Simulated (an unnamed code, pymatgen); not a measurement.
## ZnAg2GeSe4: calculated diffraction lines

```cif
data_sample
_cell_length_a 7.61475
_cell_length_b 7.61475
_cell_length_c 6.46004
_cell_angle_alpha 90.0000
_cell_angle_beta 90.0000
_cell_angle_gamma 90.0000
_space_group_name_H-M_alt 'I-42m'
_space_group_IT_number 121
loop_
_space_group_symop_operation_xyz
  'x,y,z'
  'y,-x,-z'
  '-x,-y,z'
  '-y,x,-z'
  'x,-y,-z'
  'y,x,z'
  '-x,y,-z'
  '-y,-x,z'
  'x+1/2,y+1/2,z+1/2'
  'y+1/2,-x+1/2,-z+1/2'
  '-x+1/2,-y+1/2,z+1/2'
  '-y+1/2,x+1/2,-z+1/2'
  'x+1/2,-y+1/2,-z+1/2'
  'y+1/2,x+1/2,z+1/2'
  '-x+1/2,y+1/2,-z+1/2'
  '-y+1/2,-x+1/2,z+1/2'
loop_
_atom_site_label
_atom_site_type_symbol
_atom_site_fract_x
_atom_site_fract_y
_atom_site_fract_z
_atom_site_occupancy
  Ag1 Ag 0.500000 0.000000 0.250000 1
  Se1 Se 0.82759 0.17241 0.73774 1
  Ge1 Ge 0.000000 0.000000 0.500000 1
  Zn1 Zn 0.000000 0.000000 0.000000 1
```

The structure is made up (other elements in a known structure type) and was relaxed with DFT (PBE) in that symmetry; it need not be stable.

Q: Which lines appear with Cu Kα1 X-rays, λ = 1.54056 Å between 0° and 60°, and how strong are they (lines of intensity 2 or more; no thermal factor)?

| 2θ (°) | d (Å) | I | hkl |
| --- | --- | --- | --- |
| 23.344 | 3.8074 | 23.2 | 200 |
| 27.593 | 3.2300 | 32.0 | 002 |
| 29.630 | 3.0125 | 74.1 | 211 |
| 32.293 | 2.7699 | 51.0 | 112 |
| 33.251 | 2.6922 | 56.3 | 220 |
| 36.448 | 2.4631 | 3.8 | 202 |
| 37.312 | 2.4080 | 18.7 | 310 |
| 43.736 | 2.0681 | 7.4 | 222 |
| 47.031 | 1.9306 | 100.0 | 312 |
| 47.735 | 1.9037 | 5.7 | 400 |
| 50.077 | 1.8200 | 16.1 | 213 |
| 50.830 | 1.7948 | 4.2 | 330 |
| 51.416 | 1.7757 | 19.4 | 411 |
| 53.794 | 1.7027 | 23.5 | 420 |
| 56.973 | 1.6150 | 11.8 | 004 |

The strongest lines are 312 at 47.03°, 211 at 29.63° and 220 at 33.25°. Calculated with pymatgen: kinematic powder X-ray diffraction, neutral independent atoms without anomalous dispersion, Lorentz-polarisation factor of an unpolarised beam without monochromator.

Intensity goes as |F|² × multiplicity × Lorentz-polarisation factor, with F = Σ f exp(−B s²) × Σ exp 2πi(hx + ky + lz) over the elements, s = sin θ/λ (f in electrons):

| hkl | s (Å⁻¹) | Ag: f·T × phase sum | Se: f·T × phase sum | Ge: f·T × phase sum | Zn: f·T × phase sum | abs F | m | LP | I |
| --- | --- | --- | --- | --- | --- | --- | --- | --- | --- |
| 312 | 0.259 | 34.65 × (4.00) | 24.68 × (3.68-0.12i) | 23.47 × (2.00) | 22.15 × (2.00) | 320.7 | 16 | 10.0 | 100.0 |
| 112 | 0.181 | 39.35 × (4.00) | 27.81 × (-1.73+0.96i) | 26.32 × (2.00) | 25.01 × (2.00) | 213.5 | 8 | 23.1 | 51.0 |
| 200 | 0.131 | 42.25 × (4.00) | 30.03 × (-4.49) | 28.26 × (2.00) | 26.81 × (2.00) | 144.3 | 4 | 46.0 | 23.2 |

For 312, |F| is 75 % of what all atoms in phase would give; for 200 it is 28 %.

Q: Which lines appear with neutrons of λ = 1.594 Å between 5° and 55°, and how strong are they (lines of intensity 2 or more; isotropic B of 0.39 Å² (Ag), 0.56 Å² (Se), 0.37 Å² (Ge) and 0.55 Å² (Zn))?

```csv
2θ (°),d (Å),I,hkl
17.024,5.3844,9.4,110
18.622,4.9261,2.6,101
24.166,3.8074,3.6,200
28.570,3.2300,18.2,002
30.682,3.0125,79.2,211
33.445,2.7699,22.9,112
34.440,2.6922,37.5,220
37.759,2.4631,18.9,202
38.657,2.4080,7.7,310
45.336,2.0681,2.6,222
48.766,1.9306,100.0,312
49.500,1.9037,3.0,400
51.941,1.8200,28.9,213
52.726,1.7948,14.8,330
53.338,1.7757,35.3,411
```

The strongest lines are 312 at 48.77°, 211 at 30.68° and 220 at 34.44°. These are simulated lines (pymatgen; kinematic powder neutron diffraction, constant wavelength, bound coherent scattering lengths of natural elements, Lorentz factor 1/(sin² θ cos θ), nuclear scattering alone).

Scattering powers: Ag Z = 47, b = 5.922 fm, Se Z = 34, b = 7.97 fm, Ge Z = 32, b = 8.185 fm and Zn Z = 30, b = 5.68 fm.

Measured cost of the runs behind these results (ZnAg2GeSe4), all on 4 threads of AMD EPYC 9R45 (Zen 5), shared host:

| program | run | level | atoms | k-mesh | cutoff | wall time |
| --- | --- | --- | --- | --- | --- | --- |
| pymatgen | X-ray powder pattern | – | – | – | – | 0.88 s |
| pymatgen | neutron powder pattern | – | – | – | – | 0.86 s |
| unnamed code | cell relaxation | PBE | 8 | 6×6×6 | 420 eV | 38 s |

[Logs are printed without paths, hosts, clocks, repeated set-up lines and the standing remarks that a program may print on its own settings, such as how far it seeks lower states.]

[A formula made up here can match a known compound.]
